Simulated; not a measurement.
## SnTe (Fm-3m) under uniaxial strain along [001]

Wanted: the shifts of the zone-centre modes of SnTe (Fm-3m) with strain.

Program: an electronic-structure code. Level of theory: DFT PBEsol, scalar-relativistic, plane waves, PAW; PAW set soft_1. Results are calculated unless marked as measured.

The database entry behind the starting cell differs from later determinations by our own check (about 0.3 % short), so it need not match the best structure at ambient conditions.

### Step 1. Starting point

It takes space group Fm-3m (No. 225, cubic). The conventional cell has a = 6.302 Å, b = 6.302 Å, c = 6.302 Å, α = 90.00°, β = 90.00°, γ = 90.00°. Sn has 6 Te at 3.15 Å nearest. Nearest to Te lie 6 Sn at 3.15 Å. Farther neighbours and most contacts between anions are not listed.

### Step 2. Bringing the structure to rest

The cell and atoms are relaxed, since residual forces and stress would shift the frequencies.

File input.yaml:

```yaml
crystal:
  lattice:
    - [0.0, 3.15085, 3.15085]
    - [3.15085, 0.0, 3.15085]
    - [3.15085, 3.15085, 0.0]
  atoms:
    - { symbol: Sn, position: [0.0, 0.0, 0.0] }
    - { symbol: Te, position: [0.5, 0.5, 0.5] }
kpoints:
  mp_grid: { grid: [10, 10, 10] }
hamiltonian:
  xc: pbesol
  pseudopotentials: { kind: paw, paw: { folder: soft_1 }, xc_functional: pbe }
scf:
  occupations: { method: gaussian, width: 0.01 }
output:
  forces: true
  stress: true
  eigenvalues: true
relax:
  adjacent_minimum: "off"
  f_tol: 0.005
  max_steps: 80
  cell: { stress_tol: 0.05 }
```

The run is started by

```sh
> dft run input.yaml --threads 4 --pin off --max-ram 10240MiB --backend cpu --events-out ev --progress --plain --runs-dir out
```

Numbers of over 12 decimals in the logs are rounded to 6 here.

The log of the run:

```text
Engine: dft, x86_64-unknown-linux-gnu
Pseudopotentials: kind: paw
Pseudopotential: Sn, paw, valence charge 14, recommended cutoff 420 eV (normal), soft_1/Sn.paw
Pseudopotential: Te, paw, valence charge 16, recommended cutoff 420 eV (normal), soft_1/Te.paw
Functional definition: PBEsol
  exchange = pbesol_x
  correlation = pbesol_c
Crystal: 2 atoms, lattice volume = 62.562 Å³
Basis set: ecut = 420 eV, 1243 PW (Γ), exchange–correlation on 60×60×60 points (8 copies of the dense FFT grid, shifted against one another)
Bands: 19, of which v1, the nominal top of the filled ones, is band 15 counted from 1 (14 counted from 0)
Symmetry: 48 space group operations
Space group: Fm-3m (ITA 225), of the structure as read, at distance tolerance 4.0e-5 Å
k-points: 47 of 1000
Non-local potential: Sn, projectors of the file, l = 0: 2, l = 1: 2, l = 2: 2, l = 3: 1
Non-local potential: Te, projectors of the file, l = 0: 2, l = 1: 2, l = 2: 2, l = 3: 1
PAW form: soft (Blöchl's): semilocal exchange-correlation on the pseudo side does not see the compensation charge
PAW frozen core: Sn, regenerated for the run's functional, and the local potential with it (the file was generated under x = pbe(κ = 0.804, μ = 0.219515), c = pbe(β = 0.066725))
PAW frozen core: Te, regenerated for the run's functional, and the local potential with it (the file was generated under x = pbe(κ = 0.804, μ = 0.219515), c = pbe(β = 0.066725))
PAW one-centre angular grid: Sn, 590 points (default); XC on 64 Gauss nodes
PAW one-centre angular grid: Te, 590 points (default); XC on 64 Gauss nodes
Initial density: superposition of atomic densities (chi_scale 0.1, normalization cell, long waves kept (reshape's long-wave potential 0.00 eV rms))
Initial wavefunctions: pseudopotential atomic-orbital guess
Functional: x = pbesol(κ = 0.804, μ = 0.123457), c = pbesol(β = 0.046)
SCF iter   1: F=—  HF=-12852.013088 eV  |F-HF|=—  |Δ(HF+E_count)|=         —  Δρ=1.07e-2  dr2=7.16e-2  ethr=3.10e-3  ⟨swp⟩=7.5  Hψ=5144  notcnv=0
preconditioner: auto → none  [insulator: Δε(μ)=0.154 eV  Ē_g=8.670 eV  σ=0.010 eV  W_gap=1.00  n_scr=14 (ndim 8)  ℏωp=14.8 eV  f_vac=0.000  D(μ)=0.00/eV (n_scr^D=0)  ε∞_Penn≈3.9]
SCF iter   2: F=—  HF=-12852.007305 eV  |F-HF|=—  |Δ(HF+E_count)|=   5.78e-3  Δρ=5.36e-3  dr2=1.89e-2  ethr=2.39e-4  ⟨swp⟩=2.0  Hψ=1455  notcnv=0
SCF iter   3: F=—  HF=-12852.007176 eV  |F-HF|=—  |Δ(HF+E_count)|=   1.29e-4  Δρ=4.22e-4  dr2=4.70e-5  ethr=6.29e-5  ⟨swp⟩=3.3  Hψ=1715  notcnv=0
SCF iter   4: F=—  HF=-12852.007189 eV  |F-HF|=—  |Δ(HF+E_count)|=   1.28e-5  Δρ=1.32e-4  dr2=9.82e-6  ethr=1.57e-7  ⟨swp⟩=2.2  Hψ=1756  notcnv=0
SCF iter   5: F=—  HF=-12852.007182 eV  |F-HF|=—  |Δ(HF+E_count)|=   7.06e-6  Δρ=2.44e-5  dr2=1.09e-7  ethr=3.27e-8  ⟨swp⟩=2.0  Hψ=1598  notcnv=0
SCF iter   6: F=-12852.007182 eV  HF=-12852.007182 eV  |F-HF|=7.07e-9  |Δ(HF+E_count)|=   3.30e-7  Δρ=6.22e-6  dr2=1.57e-8  ethr=3.33e-10  ⟨swp⟩=6.6  Hψ=4373  notcnv=0
SCF 1 converged in 6 iterations: F = -12852.007182 eV  dr2 = 1.57e-8
  greatest PAW one-centre occupation: 0.998 electrons in one spin orbital (limit 2), on the Te atom at site 1 (counted from 0), in its partial waves of l = 2
relax step   1: F+E_penalty+E_count = -12852.00718223 eV  Δ(F+E_penalty+E_count) = +0.000e0 eV  max|allowed force component| = 2.229e-29 eV/Å  Δτ_max = 0.0000 Å  P = -0.300 GPa  Ω = 62.562 Å³  (6 SCF iters, dr2 threshold 1.00e-7 eV, accepted)
Crystal: 2 atoms, lattice volume = 62.017 Å³
Initial density: handed on by an earlier stage of this run
Initial wavefunctions: those handed on with the density
iter 1 solved again at ethr=4.41e-7 eV; its pass at ethr=3.10e-3 eV (dr2=1.32e-4 eV) is discarded
SCF iter   1: F=—  HF=-12852.007592 eV  |F-HF|=—  |Δ(HF+E_count)|=         —  Δρ=2.32e-4  dr2=7.06e-5  ethr=4.41e-7  ⟨swp⟩=3.0  Hψ=6246  notcnv=0
preconditioner: auto → none  [insulator: Δε(μ)=0.168 eV  Ē_g=8.686 eV  σ=0.010 eV  W_gap=1.00  n_scr=14 (ndim 8)  ℏωp=14.9 eV  f_vac=0.004  D(μ)=0.00/eV (n_scr^D=0)  ε∞_Penn≈3.9]
SCF iter   2: F=—  HF=-12852.007578 eV  |F-HF|=—  |Δ(HF+E_count)|=   1.43e-5  Δρ=1.11e-4  dr2=1.45e-5  ethr=2.35e-7  ⟨swp⟩=1.3  Hψ=905  notcnv=0
iter 3 did not close the SCF: its close was put off for the readings that it lacked (scf_convergence_deferred on its scf_iter line)
SCF iter   3: F=-12852.007575 eV  HF=-12852.007575 eV  |F-HF|=3.35e-8  |Δ(HF+E_count)|=   2.48e-6  Δρ=9.39e-6  dr2=2.47e-8  ethr=4.84e-8  ⟨swp⟩=2.0  Hψ=1081  notcnv=0
iter 4 did not close the SCF: its close was put off for the readings that it lacked (scf_convergence_deferred on its scf_iter line)
SCF iter   4: F=-12852.007575 eV  HF=-12852.007575 eV  |F-HF|=2.40e-9  |Δ(HF+E_count)|=   3.14e-8  Δρ=2.64e-6  dr2=2.13e-9  ethr=8.22e-11  ⟨swp⟩=2.5  Hψ=1602  notcnv=0
iter 5 did not close the SCF: its close was put off for the readings that it lacked (scf_convergence_deferred on its scf_iter line)
SCF iter   5: F=-12852.007575 eV  HF=-12852.007575 eV  |F-HF|=2.93e-10  |Δ(HF+E_count)|=   3.13e-9  Δρ=5.00e-7  dr2=2.68e-10  ethr=7.10e-12  ⟨swp⟩=2.0  Hψ=1363  notcnv=0
SCF iter   6: F=-12852.007575 eV  HF=-12852.007575 eV  |F-HF|=5.46e-12  |Δ(HF+E_count)|=  1.27e-10  Δρ=7.96e-8  dr2=6.33e-12  ethr=1.00e-12  ⟨swp⟩=1.4  Hψ=2472  notcnv=0
SCF 2 converged in 6 iterations: F = -12852.007575 eV  dr2 = 6.33e-12
relax step   2: F+E_penalty+E_count = -12852.00757536 eV  Δ(F+E_penalty+E_count) = -3.931e-4 eV  max|allowed force component| = 2.419e-29 eV/Å  Δτ_max = 0.0000 Å  P = +0.111 GPa  Ω = 62.017 Å³  energy of the carried Pulay correction = +6.522e-5 eV  (6 SCF iters, dr2 threshold 2.00e-7 eV, accepted)
Crystal: 2 atoms, lattice volume = 62.163 Å³
iter 1 solved again at ethr=3.05e-8 eV; its pass at ethr=3.10e-3 eV (dr2=9.15e-6 eV) is discarded
SCF iter   1: F=—  HF=-12852.007609 eV  |F-HF|=—  |Δ(HF+E_count)|=         —  Δρ=6.31e-5  dr2=5.24e-6  ethr=3.05e-8  ⟨swp⟩=3.0  Hψ=6078  notcnv=0
preconditioner: auto → none  [insulator: Δε(μ)=0.160 eV  Ē_g=8.676 eV  σ=0.010 eV  W_gap=1.00  n_scr=14 (ndim 8)  ℏωp=14.9 eV  f_vac=0.005  D(μ)=0.00/eV (n_scr^D=0)  ε∞_Penn≈3.9]
SCF iter   2: F=—  HF=-12852.007608 eV  |F-HF|=—  |Δ(HF+E_count)|=   9.72e-7  Δρ=3.02e-5  dr2=1.07e-6  ethr=1.75e-8  ⟨swp⟩=1.3  Hψ=906  notcnv=0
iter 3 did not close the SCF: its close was put off for the readings that it lacked (scf_convergence_deferred on its scf_iter line)
SCF iter   3: F=-12852.007608 eV  HF=-12852.007608 eV  |F-HF|=2.64e-9  |Δ(HF+E_count)|=   1.79e-7  Δρ=2.59e-6  dr2=1.82e-9  ethr=3.57e-9  ⟨swp⟩=2.0  Hψ=1089  notcnv=0
iter 4 did not close the SCF: its close was put off for the readings that it lacked (scf_convergence_deferred on its scf_iter line)
SCF iter   4: F=-12852.007608 eV  HF=-12852.007608 eV  |F-HF|=1.86e-10  |Δ(HF+E_count)|=   2.56e-9  Δρ=7.06e-7  dr2=1.48e-10  ethr=6.07e-12  ⟨swp⟩=2.9  Hψ=1700  notcnv=0
iter 5 did not close the SCF: its close was put off for the readings that it lacked (scf_convergence_deferred on its scf_iter line)
SCF iter   5: F=-12852.007608 eV  HF=-12852.007608 eV  |F-HF|=1.64e-11  |Δ(HF+E_count)|=  2.31e-10  Δρ=1.20e-7  dr2=1.77e-11  ethr=1.00e-12  ⟨swp⟩=2.0  Hψ=1365  notcnv=0
SCF iter   6: F=-12852.007608 eV  HF=-12852.007608 eV  |F-HF|=0.00e0  |Δ(HF+E_count)|=  5.46e-12  Δρ=2.14e-8  dr2=2.38e-13  ethr=1.00e-12  ⟨swp⟩=1.7  Hψ=2129  notcnv=0
SCF 3 converged in 6 iterations: F = -12852.007608 eV  dr2 = 2.38e-13
relax step   3: F+E_penalty+E_count = -12852.00760785 eV  Δ(F+E_penalty+E_count) = -3.249e-5 eV  max|allowed force component| = 1.200e-29 eV/Å  Δτ_max = 0.0000 Å  P = -0.001 GPa  Ω = 62.163 Å³  energy of the carried Pulay correction = +4.762e-5 eV  (6 SCF iters, dr2 threshold 3.08e-8 eV, accepted)
Initial wavefunctions: pseudopotential atomic-orbital guess (no wavefunctions were taken with the density)
iter 1 solved again at ethr=1.50e-7 eV; its pass at ethr=3.10e-3 eV (dr2=4.50e-5 eV) is discarded
SCF iter   1: F=—  HF=-12852.007555 eV  |F-HF|=—  |Δ(HF+E_count)|=         —  Δρ=5.23e-6  dr2=3.12e-9  ethr=1.50e-7  ⟨swp⟩=3.0  Hψ=7814  notcnv=0
eigensolver tolerance schedule: the retry pair's looser diagonalisation over-reported the residual by 14409.66 of it (diagonalisation noise at 2.30 of the residual, at the tolerance the schedule requests for it); recorded, not acted on — ethr = c·dr2/N_el stays at c = 1.0e-1
SCF iter   2: F=—  HF=-12852.007557 eV  |F-HF|=—  |Δ(HF+E_count)|=   2.46e-6  Δρ=2.50e-6  dr2=7.00e-10  ethr=1.04e-11  ⟨swp⟩=3.2  Hψ=2078  notcnv=0
SCF iter   3: F=—  HF=-12852.007557 eV  |F-HF|=—  |Δ(HF+E_count)|=  7.48e-10  Δρ=3.68e-7  dr2=5.24e-11  ethr=2.33e-12  ⟨swp⟩=2.0  Hψ=1598  notcnv=0
iter 4 did not close the SCF: its close was put off for the readings that it lacked (scf_convergence_deferred on its scf_iter line)
SCF iter   4: F=-12852.007557 eV  HF=-12852.007557 eV  |F-HF|=1.82e-12  |Δ(HF+E_count)|=  1.46e-11  Δρ=1.31e-7  dr2=3.90e-12  ethr=1.00e-12  ⟨swp⟩=2.0  Hψ=1276  notcnv=0
iter 5 did not close the SCF: its close was put off for the readings that it lacked (scf_convergence_deferred on its scf_iter line)
SCF iter   5: F=-12852.007557 eV  HF=-12852.007557 eV  |F-HF|=5.46e-12  |Δ(HF+E_count)|=  1.82e-12  Δρ=4.34e-8  dr2=8.86e-13  ethr=1.00e-12  ⟨swp⟩=1.0  Hψ=893  notcnv=0
iter 6 did not close the SCF: its close was put off for the readings that it lacked (scf_convergence_deferred on its scf_iter line)
SCF iter   6: F=-12852.007557 eV  HF=-12852.007557 eV  |F-HF|=7.28e-12  |Δ(HF+E_count)|=  9.09e-12  Δρ=7.79e-9  dr2=2.44e-14  ethr=1.00e-12  ⟨swp⟩=1.0  Hψ=893  notcnv=0
iter 7 did not close the SCF: its close was put off for the readings that it lacked (scf_convergence_deferred on its scf_iter line)
SCF iter   7: F=-12852.007557 eV  HF=-12852.007557 eV  |F-HF|=1.82e-12  |Δ(HF+E_count)|=  5.46e-12  Δρ=1.15e-9  dr2=3.65e-16  ethr=1.00e-12  ⟨swp⟩=1.0  Hψ=893  notcnv=0
SCF iter   8: F=-12852.007557 eV  HF=-12852.007557 eV  |F-HF|=0.00e0  |Δ(HF+E_count)|=  1.82e-12  Δρ=2.34e-10  dr2=6.11e-17  ethr=1.00e-12  ⟨swp⟩=3.1  Hψ=2664  notcnv=0
SCF 4 converged in 8 iterations: F = -12852.007557 eV  dr2 = 6.11e-17
relax step   4: F+E_penalty+E_count = -12852.00755732 eV  Δ(F+E_penalty+E_count) = +5.052e-5 eV  max|allowed force component| = 5.522e-30 eV/Å  Δτ_max = 0.0000 Å  P = -0.001 GPa  Ω = 62.163 Å³  stress off target by 1.30e-3 GPa  SCF on the basis re-selected at this cell (its energy is not comparable with the rows above)  (8 SCF iters)
basis re-selected at this cell: Δ(F+E_penalty+E_count) = +5.052e-5 eV, ΔP = -0.000 GPa vs the last step (what re-selecting the basis moved, of the pressure what is left beyond the Pulay correction that the steps carried, after the strain that the cell walked since its last selection, with what the two solves' SCF thresholds leave and, on support functions, any second-order correction that the steps lacked; it is no m [...]
SCF converged after 8 iterations
Free energy (F): -12852.007557 eV
Harris-Foulkes:  -12852.007557 eV  (|F-HF|=0.00e0)
Internal energy: -12852.007557 eV  (E = F + TS)
E sigma→0 (E₀):  -12852.007557 eV
Fermi energy:    9.672372 eV
--- Per-component energies (eV) ---
  E_band       = -353.589893
  E_kinetic    = 339.401816
  E_local      = -2674.129836  (includes V_loc(G=0)·N_el)
  E_nonlocal   = 215.543725
  E_hartree    = 1333.079096
  E_xc         = -246.436853
  E_vxc        = -182.423334  (∫ρ·V_xc dr)
  E_paw        = -8888.383291  (= ΣΔE_a)
  E_vpaw       = -718.140834  (= ΣTr[D̂ρ^β])
  E_aug_tail   = 0.000378  (compensation charges beyond the density's cutoff)
  E_ewald      = -2931.742244
  E_core_change = 0.659651  (= ΣΔE_core)
  E_smearing   = -0.000000  (= −TS)
  E_closure    = 0.000000  (closes the sum)
  Σ components = -12852.007557   (vs F -12852.007557, Δ=0.00e0)
--- Forces (eV/Å), atoms counted from 1 ---
  atom   1  Sn    -0.00000000     0.00000000    -0.00000000
  atom   2  Te     0.00000000     0.00000000     0.00000000
  max |Σ_I F_I| component: 9.99e-30 eV/Å
--- Stress (GPa, compression-positive) ---
       -0.001298      -0.000000      -0.000000
       -0.000000      -0.001298      -0.000000
       -0.000000      -0.000000      -0.001298
  P = ⅓ Tr σ = -0.0013 GPa (-0.013 kbar)
--- Band table (eV; the first three rows and the last of 47) ---
  k-point 0: bands = [... 11 lower, 4.9523, 7.4974, 7.4974, 7.4974, 12.9945, 12.9945, 12.9945, 14.3748]
  k-point 1: bands = [... 11 lower, 4.4604, 7.5114, 7.5114, 7.8496, 12.5207, 12.5207, 12.5347, 14.2913]
  k-point 2: bands = [... 11 lower, 3.4700, 7.5608, 7.5608, 8.4341, 11.6387, 11.6387, 11.6794, 14.4363]
  k-point 46: bands = [... 11 lower, 2.3049, 4.5057, 5.0520, 8.3100, 11.0670, 13.4955, 14.8875, 15.2777]
--- Relaxed structure (3 steps of the walk, 3 accepted, 1 SCFs on fresh bases) ---
  F+E_penalty+E_count = -12852.00755732 eV   max|allowed force component| = 5.522e-30 eV/Å   (the final SCF, on the basis selected at the relaxed cell)
  cell:  # Å, volume = 62.1630 Å³
    - [0, 3.144131, 3.144131]
    - [3.144131, 0, 3.144131]
    - [3.144131, 3.144131, 0]
  atoms:
    - { symbol: Sn, position: [0, 0, 0] }
    - { symbol: Te, position: [0.5, 0.5, 0.5] }
```

The job ended after 11 s (4 threads of AMD EPYC (Zen 3), shared host; peak memory 0.41 GiB; 26 s of CPU time).

The steps of the relaxation:

| step | energy less that of the first step (eV) | largest force component (eV/Å) | pressure (GPa) | volume (Å³) |
| --- | --- | --- | --- | --- |
| 1 | 0.0000 | 0.0000 | -0.30 | 62.56 |
| 2 | -0.0004 | 0.0000 | 0.11 | 62.02 |
| 3 | -0.0004 | 0.0000 | 0.00 | 62.16 |
| 4* | -0.0004 | 0.0000 | 0.00 | 62.16 |

Relaxation steps marked * repeat the geometry before them on a plane-wave basis chosen anew for their cell, so energy and pressure can jump there.

The run keeps the 48 symmetry operations that it works with, so distortions that break them were not tested.

| conventional cell, symmetrised | before | after | change |
| --- | --- | --- | --- |
| a (Å) | 6.302 | 6.288 | -0.2 % |
| b (Å) | 6.302 | 6.288 | -0.2 % |
| c (Å) | 6.302 | 6.288 | -0.2 % |
| volume (Å³/atom) | 31.28 | 31.08 | -0.6 % |

Final coordinates:

```xyz
2
Lattice="0.0000 3.1441 3.1441 3.1441 0.0000 3.1441 3.1441 3.1441 0.0000" Properties=species:S:1:pos:R:3 pbc="T T T"
Sn    0.0000    0.0000    0.0000
Te    3.1441    3.1441    3.1441
```

Numbers from this step:

- pressure: -0.001298 GPa
- gap on the k-mesh: 0.1604 eV
- volume per atom: 31.08 Å³

In this step the volume went from 31.28 to 31.08 Å³/atom.

### Step 3. Tight relaxation

Phonons need small forces and stress, so the relaxation is finished with tight tolerances on 12×12×12 k points.

input.yaml, the sections that differ from step 2:

```yaml
crystal:
  lattice:
    - [0.0, 3.1441310506, 3.1441310506]
    - [3.1441310506, 0.0, 3.1441310506]
    - [3.1441310506, 3.1441310506, 0.0]
  atoms:
    - { symbol: Sn, position: [0.0, 0.0, 0.0] }
    - { symbol: Te, position: [0.5, 0.5, 0.5] }
kpoints:
  mp_grid: { grid: [12, 12, 12] }
relax:
  adjacent_minimum: "off"
  f_tol: 0.001
  max_steps: 60
  cell: { stress_tol: 0.01 }
# hamiltonian, scf, output: as in step 2
```

The log of the run:

```text
[...]
Crystal: 2 atoms, lattice volume = 62.163 Å³
Basis set: ecut = 420 eV, 1243 PW (Γ), exchange–correlation on 60×60×60 points (8 copies of the dense FFT grid, shifted against one another)
Bands: 19, of which v1, the nominal top of the filled ones, is band 15 counted from 1 (14 counted from 0)
Symmetry: 48 space group operations
[...]
k-points: 72 of 1728
[...]
k-point 71: bands = [... 11 lower, 2.2395, 4.7645, 4.7645, 8.8331, 10.4732, 14.2282, 14.2282, 15.7201]
--- Relaxed structure (1 steps of the walk, 1 accepted, 1 SCFs on fresh bases) ---
[...]
cell:  # Å, volume = 62.1630 Å³
    - [0.0, 3.1441310506, 3.1441310506]
    - [3.1441310506, 0.0, 3.1441310506]
    - [3.1441310506, 3.1441310506, 0.0]
  atoms:
    - { symbol: Sn, position: [0.0, 0.0, 0.0] }
    - { symbol: Te, position: [0.5, 0.5, 0.5] }
[key lines of the parts left out:]
SCF converged after 9 iterations
Free energy (F): -12852.007747 eV
Fermi energy:    9.673011 eV
P = ⅓ Tr σ = 0.0063 GPa (0.063 kbar)
```

Run time: 7.7 s. Hardware: 4 threads; peak memory 0.43 GiB; 21 s of CPU time.

Little changed from the start: no atom moved by 0.005 Å and no cell edge by 0.1 %.

Numbers from this step:

```
pressure          : 0.006331 GPa
gap on the k-mesh : 0.1605 eV
```

The forces vanish by symmetry and the pressure is 0.006 GPa, within the tolerances set. The cell now holds 31.08 Å³/atom.

### Step 4. Modes at rest

Phonons follow from the second derivative of the energy, found here by linear response.

The modes at rest are the reference of the series.

Changes to input.yaml since step 3:

```diff
@@ -16,9 +16,4 @@
 output:
-  forces: true
-  stress: true
   eigenvalues: true
-relax:
-  adjacent_minimum: "off"
-  f_tol: 0.001
-  max_steps: 60
-  cell: { stress_tol: 0.01 }
+phonons:
+  method: dfpt
```

The log of the run:

```text
[...]
Crystal: 2 atoms, lattice volume = 62.163 Å³
Basis set: ecut = 420 eV, 1243 PW (Γ), exchange–correlation on 60×60×60 points (8 copies of the dense FFT grid, shifted against one another)
Bands: 19, of which v1, the nominal top of the filled ones, is band 15 counted from 1 (14 counted from 0)
Symmetry: 48 space group operations
k-points: 163 of 1728 (irreducible under 8 space group operations, time reversal used)
[...]
SCF iter   1: F=—  HF=-12852.013042 eV  |F-HF|=—  |Δ(HF+E_count)|=         —  Δρ=1.07e-2  dr2=7.04e-2  ethr=3.10e-3  ⟨swp⟩=7.6  Hψ=17992  notcnv=0
[...]
SCF iter   8: F=-12852.007747 eV  HF=-12852.007747 eV  |F-HF|=1.09e-11  |Δ(HF+E_count)|=  3.51e-10  Δρ=1.43e-7  dr2=8.20e-12  ethr=1.00e-12  ⟨swp⟩=5.7  Hψ=18382  notcnv=0
SCF 1 converged in 8 iterations: F = -12852.007747 eV  dr2 = 8.20e-12
[...]
DFPT response loops at Γ: preconditioner auto → Resta (q_TF=auto, 2.416 Å⁻¹)  ε∞=19.3 (no band partly filled); β = 1.00, the filter's whole step (`scf.mixing.beta` (0.50) is not read by the response loops at its default; to damp them type it under 1.00, their step now; it binds the ground state too); Broyden in place of MSR1
SCF converged after 8 iterations
Free energy (F): -12852.007747 eV
[...]
Internal energy: -12852.007747 eV  (E = F + TS)
E sigma→0 (E₀):  -12852.007747 eV
Fermi energy:    9.673012 eV
[...]
--- Band table (eV; the first three rows and the last of 163) ---
  k-point 0: bands = [... 11 lower, 4.9532, 7.4980, 7.4980, 7.4980, 12.9951, 12.9951, 12.9951, 14.3751]
  k-point 1: bands = [... 11 lower, 4.5966, 7.5075, 7.5075, 7.7574, 12.6491, 12.6491, 12.6595, 14.3046]
  k-point 2: bands = [... 11 lower, 3.8203, 7.5401, 7.5401, 8.2469, 11.9401, 11.9401, 11.9717, 14.3353]
  k-point 162: bands = [... 11 lower, 2.2395, 4.7645, 4.7645, 8.8331, 10.4732, 14.2282, 14.2282, 15.7201]
--- Phonons (Γ-DFPT): 2 representative perturbations + reference, on 163 of 1728 k-points (Σ response iterations 6) ---
  k mesh reduced under 8 symmetry operations, with k and −k counted as one. Each operation leaves every solved perturbation unchanged. A smaller set is not used because it would not reduce the number of displacements times k-points to solve
  ASR residual: 1.576e-4 → 0.000e0 eV/Å²; symmetrization residual: 6.924e-7 eV/Å²
  ASR residual per site (eV/Å²): 4.26e-5 1.58e-4
  Γ frequencies (cm⁻¹): 0.00 0.00 0.00 27.41 27.41 27.41
  non-analytic LO–TO correction: not included (Born effective charges unavailable; polar crystals: no LO–TO splitting at Γ)
```

Elapsed: 36 s, on 4 threads; peak memory 0.83 GiB.

The column dr2 measures how far the density is from self-consistency, as an energy; F and HF (Harris–Foulkes) agree once it is small.

Numbers from this step:

- sum-rule residual before enforcement: 1.58e-4 eV/Å²
- point group: m-3m
- highest optical mode at the zone centre (no LO-TO term): 27.41 cm⁻¹
- lowest optical zone-centre mode: 27.41 cm⁻¹

Without the LO-TO term. Patterns of degenerate modes are one choice out of their space. The modes at Γ (shares of kinetic energy by element, %):

| mode | frequency (cm⁻¹) | symmetry | Sn % | Te % |
| --- | --- | --- | --- | --- |
| 1 | 0.0 | acoustic | 48 | 52 |
| 2 | 0.0 | acoustic | 48 | 52 |
| 3 | 0.0 | acoustic | 48 | 52 |
| 4 | 27.4 | T1u | 52 | 48 |
| 5 | 27.4 | T1u | 52 | 48 |
| 6 | 27.4 | T1u | 52 | 48 |

Displacements in mode 5 (27.4 cm⁻¹), the largest set to 1:
```
Sn1  0.00  0.00  1.00
Te2  0.00  0.00 -0.93
```

Before it was imposed, the acoustic sum rule was missed by 1.6e-4 eV/Å². Small misses are needed for a sound result but don't prove that mesh and cutoff are converged. The lowest optical mode is real, 27.4 cm⁻¹.

(Continued in part 2 of 2.)

[Logs are printed without paths, hosts, clocks, repeated set-up lines and the standing remarks that a program may print on its own settings, such as how far it seeks lower states.]

[Hosts, paths, dates, database ids (printed as entryN), source tags and the programs' standing remarks are cut or masked in the printed files.]
